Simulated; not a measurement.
Records of electronic-structure calculations.

```xyz
7
Lattice="5.231 0.000 0.000 0.872 2.466 0.000 0.000 0.000 23.406" Properties=species:S:1:pos:R:3 subject="Simulated STM of V(110)-(2x1) missing row" method="plane-wave DFT, PBE-D3(BJ), built-in PAW; Tersoff-Hamann images (and 1 further level or step)" program="unnamed code" settings_of_one_run="cutoff 420 eV, 12×24×1 k-mesh, Fermi-Dirac occupations, smearing width 0.05 eV, surface V(110)-(2x1) missing row, biases (-0.1, -0.5, -1, 0.1, 0.5, 1) V, heights (3, 5) Å" cost="4 runs, 10 min in all on 2 threads of Arm Neoverse V1, shared host (the runs of this entry)" notes="This run has no spin polarisation, although V can carry a moment. The program’s warnings: xc potential rough in thin density. Windows of 0.1 eV or less hold few states of the mesh, so their images are sensitive to sampling. The in-plane cell was held at the value typed in, not relaxed. The main runs have no spin polarisation; a magnetic state could lie lower and would change these results." work_function="3.66 eV" filled_states_sample_bias_minus_0p1_v_setpoint_the_mean_density_at_3_a="corrugation 1.2 Å, highest over V" filled_states_sample_bias_minus_0p1_v_setpoint_the_mean_density_at_5_a="corrugation 0.39 Å, highest 1.0 Å off the nearest upper atom (V)" filled_states_sample_bias_minus_0p5_v_setpoint_the_mean_density_at_3_a="corrugation 0.83 Å, highest over V" filled_states_sample_bias_minus_0p5_v_setpoint_the_mean_density_at_5_a="corrugation 0.26 Å, highest 1.0 Å off the nearest upper atom (V)" filled_states_sample_bias_minus_1_v_setpoint_the_mean_density_at_3_a="corrugation 0.71 Å, highest over V" filled_states_sample_bias_minus_1_v_setpoint_the_mean_density_at_5_a="corrugation 0.25 Å, highest 1.3 Å off the nearest upper atom (V)" empty_states_sample_bias_plus_0p1_v_setpoint_the_mean_density_at_3_a="corrugation 1.1 Å, highest 1.3 Å off the nearest upper atom (V)" empty_states_sample_bias_plus_0p1_v_setpoint_the_mean_density_at_5_a="corrugation 0.40 Å, highest 1.3 Å off the nearest upper atom (V)" empty_states_sample_bias_plus_0p5_v_setpoint_the_mean_density_at_3_a="corrugation 1.1 Å, highest 1.3 Å off the nearest upper atom (V)" empty_states_sample_bias_plus_0p5_v_setpoint_the_mean_density_at_5_a="corrugation 0.34 Å, highest 1.3 Å off the nearest upper atom (V)" empty_states_sample_bias_plus_1_v_setpoint_the_mean_density_at_3_a="corrugation 1.2 Å, highest 1.3 Å off the nearest upper atom (V)" empty_states_sample_bias_plus_1_v_setpoint_the_mean_density_at_5_a="corrugation 0.39 Å, highest 1.3 Å off the nearest upper atom (V)"
V     0.000    0.000    8.500
V     2.615    0.000    8.500
V     1.744    1.233   10.635
V     4.359    1.233   10.635
V     0.017    0.059   12.680
V     2.598   -0.059   12.680
V     1.744    1.233   14.428
```

[Logs are printed without paths, hosts, clocks, repeated set-up lines and the standing remarks that a program may print on its own settings, such as how far it seeks lower states.]

[Hosts, paths, dates, database ids (printed as entryN), source tags and the programs' standing remarks are cut or masked in the printed files.]
